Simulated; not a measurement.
# Dielectric function and optical constants of ZrGeSe

What colour and refractive index does ZrGeSe have at this level of theory? The cell comes from an older database entry, whose edges can differ from later determinations, mostly by under a per cent.

Method: DFT, PBEsol, plane-wave PAW, default files, scalar-relativistic, independent-particle optical response without local fields.

The database entry behind the starting cell differs from later determinations by our own check (about 0.4 % short), so it need not match the best structure at ambient conditions.

**1. The starting structure**

The structure is tetragonal, space group P4/nmm (No. 129). The conventional cell has a = 3.690 Å, b = 3.690 Å, c = 8.240 Å, α = 90.00°, β = 90.00°, γ = 90.00°. Nearest to Zr lie 5 Se at 2.77 to 2.88 Å and 4 Ge at 2.88 Å. Nearest to Se lie 5 Zr at 2.77 to 2.88 Å. Ge has 4 Ge at 2.61 Å and 4 Zr at 2.88 Å nearest. Farther neighbours and most contacts between anions are not listed.

As a file:

```cif
data_structure
_symmetry_space_group_name_H-M 'P 1'
_symmetry_Int_Tables_number 1
_cell_length_a 3.6900
_cell_length_b 3.6900
_cell_length_c 8.2400
_cell_angle_alpha 90.000
_cell_angle_beta 90.000
_cell_angle_gamma 90.000
_cell_volume 112.20
loop_
_atom_site_label
_atom_site_type_symbol
_atom_site_fract_x
_atom_site_fract_y
_atom_site_fract_z
_atom_site_occupancy
Zr1 Zr 0.50000 0.00000 0.73200 1
Zr2 Zr 0.00000 0.50000 0.26800 1
Se3 Se 0.50000 0.00000 0.38200 1
Se4 Se 0.00000 0.50000 0.61800 1
Ge5 Ge 0.50000 0.50000 0.00000 1
Ge6 Ge 0.00000 0.00000 0.00000 1
```

**2. Ground state and bands**

First the ground state: is it a metal or has it a gap?

This step: DFT, PBEsol, plane-wave PAW, default files, scalar-relativistic, ground state.

The input, input.yaml:

```yaml
crystal:
  lattice:
    - [3.69, 0.0, 0.0]
    - [0.0, 3.69, 0.0]
    - [0.0, 0.0, 8.24]
  atoms:
    - { symbol: Zr, position: [0.5, 0.0, 0.732] }
    - { symbol: Zr, position: [0.0, 0.5, 0.268] }
    - { symbol: Se, position: [0.5, 0.0, 0.382] }
    - { symbol: Se, position: [0.0, 0.5, 0.618] }
    - { symbol: Ge, position: [0.5, 0.5, 0.0] }
    - { symbol: Ge, position: [0.0, 0.0, 0.0] }
kpoints:
  mp_grid: { grid: [6, 6, 3] }
  band_path:
    path:
      - [[0.0, 0.0, 0.0], [0.0, 0.5, 0.0], [0.5, 0.5, 0.0], [0.0, 0.0, 0.0], [0.0, 0.0, 0.5], [0.0, 0.5, 0.5], [0.5, 0.5, 0.5], [0.0, 0.0, 0.5]]
      - [[0.0, 0.5, 0.0], [0.0, 0.5, 0.5]]
      - [[0.5, 0.5, 0.0], [0.5, 0.5, 0.5]]
    npoints: 7
scf:
  occupations: { method: fermi_dirac, width: 0.05 }
  n_extra_bands: 10
hamiltonian:
  xc: pbesol
  pseudopotentials: { kind: paw }
output:
  forces: true
  stress: true
  populations: true
  write_bands: true
  write_density: true
  write_potential: true
  elf: true
  volumetric_format: npy
```

On the command line:

```sh
$ dft run input.yaml --threads 4 --pin off --max-ram 8192MiB --backend cpu --events-out ev --progress --plain --runs-dir out
```

Numbers of over 12 decimals in the logs are rounded to 6 here.

The program printed:

```text
scf.n_extra_bands = 10 over 42 filled bands (N_el = 84.0): the run solves 52 bands
Engine: dft, aarch64-unknown-linux-gnu
Pseudopotentials: kind: paw
Pseudopotential: Zr, paw, valence charge 12, recommended cutoff 420 eV (normal), Zr.paw
Pseudopotential: Se, paw, valence charge 16, recommended cutoff 420 eV (normal), Se.paw
Pseudopotential: Ge, paw, valence charge 14, recommended cutoff 420 eV (normal), Ge.paw
Functional definition: PBEsol
  exchange = pbesol_x
  correlation = pbesol_c
Crystal: 6 atoms, lattice volume = 112.197 Å³
Basis set: ecut = 420 eV, 2211 PW (Γ), exchange–correlation on 50×50×120 points (8 copies of the dense FFT grid, shifted against one another)
Bands: 52, of which v1, the nominal top of the filled ones, is band 42 counted from 1 (41 counted from 0)
Symmetry: 16 space group operations
Space group: P4/nmm (ITA 129), of the structure as read, at distance tolerance 4.8e-5 Å
k-points: 20 of 108
Non-local potential: Zr, projectors of the file, l = 0: 3, l = 1: 2, l = 2: 2, l = 3: 2
Non-local potential: Se, projectors of the file, l = 0: 2, l = 1: 2, l = 2: 3, l = 3: 1
Non-local potential: Ge, projectors of the file, l = 0: 2, l = 1: 2, l = 2: 3, l = 3: 1
PAW form: soft (Blöchl's): semilocal exchange-correlation on the pseudo side does not see the compensation charge
PAW frozen core: Zr, regenerated for the run's functional, and the local potential with it (the file was generated under x = pbe(κ = 0.804, μ = 0.219515), c = pbe(β = 0.066725))
PAW frozen core: Se, regenerated for the run's functional, and the local potential with it (the file was generated under x = pbe(κ = 0.804, μ = 0.219515), c = pbe(β = 0.066725))
PAW frozen core: Ge, regenerated for the run's functional, and the local potential with it (the file was generated under x = pbe(κ = 0.804, μ = 0.219515), c = pbe(β = 0.066725))
PAW one-centre angular grid: Zr, 590 points (default); XC on 64 Gauss nodes
PAW one-centre angular grid: Se, 590 points (default); XC on 64 Gauss nodes
PAW one-centre angular grid: Ge, 590 points (default); XC on 64 Gauss nodes
Initial density: superposition of atomic densities (neutral atoms: chi_scale 0, normalization atom), corrected by the library's trained network
Initial wavefunctions: pseudopotential atomic-orbital guess
Functional: x = pbesol(κ = 0.804, μ = 0.123457), c = pbesol(β = 0.046)
SCF iter   1: F=—  HF=-27619.518063 eV  |F-HF|=—  |Δ(HF+E_count)|=         —  Δρ=4.38e-3  dr2=2.51e-2  ethr=1.77e-3  ⟨swp⟩=6.5  Hψ=3897  notcnv=0  defer=3
preconditioner: auto → Kerker (q_TF=auto, 2.600 Å⁻¹)  [metal: Δε(μ)=0.105 eV  Ē_g=8.237 eV  σ=0.050 eV  W_gap=0.44  n_scr=38 (ndim 8)  ℏωp=18.6 eV  f_vac=0.000  D(μ)=1.39/eV (n_scr^D=2)]
SCF iter   2: F=—  HF=-27619.515922 eV  |F-HF|=—  |Δ(HF+E_count)|=   2.14e-3  Δρ=2.39e-3  dr2=7.05e-3  ethr=2.99e-5  ⟨swp⟩=2.2  Hψ=2031  notcnv=0  defer=9
SCF iter   3: F=—  HF=-27619.516490 eV  |F-HF|=—  |Δ(HF+E_count)|=   5.67e-4  Δρ=9.14e-4  dr2=1.93e-3  ethr=8.40e-6  ⟨swp⟩=1.7  Hψ=1022  notcnv=0  defer=9
SCF iter   4: F=—  HF=-27619.516404 eV  |F-HF|=—  |Δ(HF+E_count)|=   8.55e-5  Δρ=2.26e-4  dr2=3.31e-4  ethr=2.29e-6  ⟨swp⟩=2.6  Hψ=1489  notcnv=0  defer=9
SCF iter   5: F=—  HF=-27619.516352 eV  |F-HF|=—  |Δ(HF+E_count)|=   5.19e-5  Δρ=1.41e-4  dr2=1.02e-4  ethr=3.94e-7  ⟨swp⟩=2.0  Hψ=1353  notcnv=0  defer=9
SCF iter   6: F=—  HF=-27619.516335 eV  |F-HF|=—  |Δ(HF+E_count)|=   1.71e-5  Δρ=5.91e-5  dr2=7.23e-6  ethr=1.21e-7  ⟨swp⟩=2.0  Hψ=1168  notcnv=0  defer=9
SCF iter   7: F=—  HF=-27619.516336 eV  |F-HF|=—  |Δ(HF+E_count)|=   1.21e-6  Δρ=1.69e-5  dr2=3.35e-7  ethr=8.61e-9  ⟨swp⟩=2.0  Hψ=1797  notcnv=0  defer=9
SCF iter   8: F=-27619.516336 eV  HF=-27619.516336 eV  |F-HF|=3.02e-8  |Δ(HF+E_count)|=   6.24e-9  Δρ=3.78e-6  dr2=2.01e-8  ethr=1.19e-10  ⟨swp⟩=11.6  Hψ=7113  notcnv=0
SCF 1 converged in 8 iterations: F = -27619.516336 eV  dr2 = 2.01e-8
  greatest PAW one-centre occupation: 1.000 electrons in one spin orbital (limit 2), on the Se atom at site 3 (counted from 0), in its partial waves of l = 2
NSCF: frozen V_eff on 66 k-points
SCF converged after 8 iterations
Free energy (F): -27619.516336 eV
Harris-Foulkes:  -27619.516336 eV  (|F-HF|=3.02e-8)
Internal energy: -27619.506217 eV  (E = F + TS)
E sigma→0 (E₀):  -27619.511277 eV
Entropy (-TS):   -0.010119 eV (-1.687 meV/atom)
Fermi energy:    14.179221 eV
--- Per-component energies (eV) ---
  E_band       = -953.999370
  E_kinetic    = 1134.193189
  E_local      = -9567.289103  (includes V_loc(G=0)·N_el)
  E_nonlocal   = -183.608141
  E_hartree    = 4365.154622
  E_xc         = -683.877752
  E_vxc        = -714.859832  (∫ρ·V_xc dr)
  E_paw        = -13493.388876  (= ΣΔE_a)
  E_vpaw       = -352.748285  (= ΣTr[D̂ρ^β])
  E_aug_tail   = -0.000595  (compensation charges beyond the density's cutoff)
  E_ewald      = -9194.873775
  E_core_change = 4.184214  (= ΣΔE_core)
  E_smearing   = -0.010119  (= −TS)
  E_closure    = 0.000000  (closes the sum)
  Σ components = -27619.516336   (vs F -27619.516336, Δ=0.00e0)
--- Forces (eV/Å), atoms counted from 1 ---
  atom   1  Zr     0.00000000     0.00000000     0.48150370
  atom   2  Zr    -0.00000000     0.00000000    -0.48150370
  atom   3  Se    -0.00000000     0.00000000    -0.09591421
  atom   4  Se     0.00000000     0.00000000     0.09591421
  atom   5  Ge     0.00000000     0.00000000     0.00000000
  atom   6  Ge    -0.00000000     0.00000000     0.00000000
  max |Σ_I F_I| component: 6.94e-18 eV/Å
--- Stress (GPa, compression-positive) ---
        0.080506      -0.000000       0.000000
       -0.000000       0.080506      -0.000000
        0.000000      -0.000000      -1.072855
  P = ⅓ Tr σ = -0.3039 GPa (-3.039 kbar)
--- Band table (eV; the first three rows and the last of 20) ---
  k-point 0: bands = [... 38 lower, 12.0145, 12.5223, 12.5223, 13.3749, 13.8139, 14.4981, 15.2833, 15.4410, ... 6 higher]
  k-point 1: bands = [... 38 lower, 11.8202, 12.1776, 12.5648, 12.5648, 14.1487, 14.8573, 15.3027, 15.4199, ... 6 higher]
  k-point 2: bands = [... 38 lower, 11.9236, 12.4437, 12.8157, 13.3809, 14.5989, 14.9127, 14.9550, 15.2325, ... 6 higher]
  k-point 19: bands = [... 38 lower, 10.6505, 10.6505, 12.0008, 12.0008, 15.8780, 15.8780, 16.9271, 16.9271, ... 6 higher]
--- Löwdin populations: 6 sites ---
  site symbol       q [e]
     0     Zr     11.5307
     1     Zr     11.5307
     2     Se     16.1950
     3     Se     16.1950
     4     Ge     14.1662
     5     Ge     14.1662
  spilling = 0.002574 (of n_electrons = 84.000000)
```

The job ended after 5.5 s (4 threads of Arm Neoverse V2, shared host; peak memory 0.56 GiB).

The column dr2 measures how far the density is from self-consistency, as an energy; F and HF (Harris–Foulkes) agree once it is small.

Read-outs, printed or worked out from the files:

| Quantity | Value |
| --- | --- |
| free energy | -27619.5163 eV |
| Fermi energy | 14.18 eV |
| electrons | 84 |
| symmetry operations | 16 |
| pressure | -0.3039 GPa |
| volume | 112.2 Å³ |
| gap on the path | 0 eV |

There are states at the Fermi level within the smearing, so the occupations stay smeared and the carriers get a Drude term. The cell is left with a pressure of -0.3 GPa and forces up to 0.48 eV/Å, as it stands unrelaxed at this level.

The electronic bands at the labelled points (eV, zero at the Fermi level; # counts the bands kept):

| point | #9 | #10 | #11 | #12 | #13 | #14 | #15 | #16 |
| --- | --- | --- | --- | --- | --- | --- | --- | --- |
| Γ | -2.17 | -1.66 | -1.66 | -0.80 | -0.36 | 0.32 | 1.10 | 1.26 |
| 0.43 of the way | -2.21 | -1.49 | -1.27 | -0.80 | 0.63 | 0.66 | 0.70 | 1.41 |
| X | -1.76 | -1.76 | -0.50 | -0.50 | 0.73 | 0.73 | 1.82 | 1.82 |
| 0.57 of the way | -3.45 | -3.45 | -2.04 | -2.04 | 1.71 | 1.71 | 2.51 | 2.51 |
| M | -3.53 | -3.53 | -2.18 | -2.18 | 2.75 | 2.75 | 2.76 | 2.76 |
| 0.57 of the way | -2.96 | -1.34 | -1.34 | -0.05 | 0.21 | 1.36 | 1.69 | 1.79 |
| Γ | -2.17 | -1.66 | -1.66 | -0.80 | -0.36 | 0.32 | 1.10 | 1.26 |
| 0.43 of the way | -2.27 | -1.63 | -1.63 | -1.38 | -0.19 | 0.49 | 1.11 | 1.25 |
| Z | -2.65 | -2.42 | -1.60 | -1.60 | 0.08 | 0.85 | 1.13 | 1.23 |
| 0.43 of the way | -2.46 | -2.11 | -1.31 | -0.89 | 0.28 | 0.53 | 1.08 | 1.40 |
| R | -1.76 | -1.76 | -0.21 | -0.21 | 0.93 | 0.93 | 1.79 | 1.79 |
| 0.43 of the way | -2.70 | -2.70 | -1.89 | -1.89 | 1.00 | 1.00 | 2.21 | 2.21 |
| A | -3.45 | -3.45 | -2.18 | -2.18 | 1.41 | 1.41 | 2.75 | 2.75 |
| 0.43 of the way | -3.16 | -2.41 | -1.87 | -1.48 | 1.40 | 1.46 | 1.51 | 2.10 |
| Z | -2.65 | -2.42 | -1.60 | -1.60 | 0.08 | 0.85 | 1.13 | 1.23 |
| jump to X | -1.76 | -1.76 | -0.50 | -0.50 | 0.73 | 0.73 | 1.82 | 1.82 |
| 0.43 of the way | -1.75 | -1.75 | -0.40 | -0.40 | 0.78 | 0.78 | 2.10 | 2.10 |
| R | -1.76 | -1.76 | -0.21 | -0.21 | 0.93 | 0.93 | 1.79 | 1.79 |
| jump to M | -3.53 | -3.53 | -2.18 | -2.18 | 2.75 | 2.75 | 2.76 | 2.76 |
| 0.57 of the way | -3.53 | -3.53 | -2.18 | -2.18 | 1.87 | 1.87 | 2.75 | 2.75 |
| A | -3.45 | -3.45 | -2.18 | -2.18 | 1.41 | 1.41 | 2.75 | 2.75 |

Valence density in the ac plane at fractional y = 0.000, with atoms of Zr and Se and Ge within 0.2 Å of it. It is the smooth field of the valence electrons, not physical close to the nuclei.

Ten steps, logarithmic in the rise over the least value, from '_' (0 e/Å³) to '@' (43 e/Å³), each cell a mean:
```
%%##==....__________..::==##
==--::..____________....::--
......________________......
________....::::::....______
______..::--======--..______
______..--==========::..____
______..--==========--..____
______..::========--::______
________..::::--::..________
____________......__________
____________________________
__________..........________
________..::------::..______
______..::==####**--::..____
______..::**%%@@%%++::..____
______..::==##%%**==::..____
______....::------::..______
__________..........________
____________________________
____________________________
....______________________..
::::..________________....::
##++--..______________..--**
@@%%==....__________..::++%%
```
Atoms in or near the plane, at fractional coordinates: Zr at (0.50, 0.73), Se at (0.50, 0.38), Ge at (0.00, 0.00).

Electrostatic potential energy in the ac plane at fractional y = 0.000, with atoms of Zr and Se and Ge within 0.2 Å of it. With pseudopotentials it is smooth inside the atoms' cores, unlike the true potential.

Ten even steps from '0' (-48 eV) to '9' (17 eV), each cell a mean:
```
33478999998643
45689999999765
78899988899987
99998766678999
99986310147899
99874000015899
99874000014799
99975200036899
99988654578999
99999888889999
99999999999999
99999988899999
99998666678999
99986677767999
99986788866899
99986678766899
99998666678999
99999888899999
99999999999999
99999999999999
89999999999998
66789999999876
34579999998654
23468999998542
```
Atoms in or near the plane, at fractional coordinates: Zr at (0.50, 0.73), Se at (0.50, 0.38), Ge at (0.00, 0.00).

(Part 1 of 2 ends here.)

[Logs are printed without paths, hosts, clocks, repeated set-up lines and the standing remarks that a program may print on its own settings, such as how far it seeks lower states.]

[Hosts, paths, dates, database ids (printed as entryN), source tags and the programs' standing remarks are cut or masked in the printed files.]
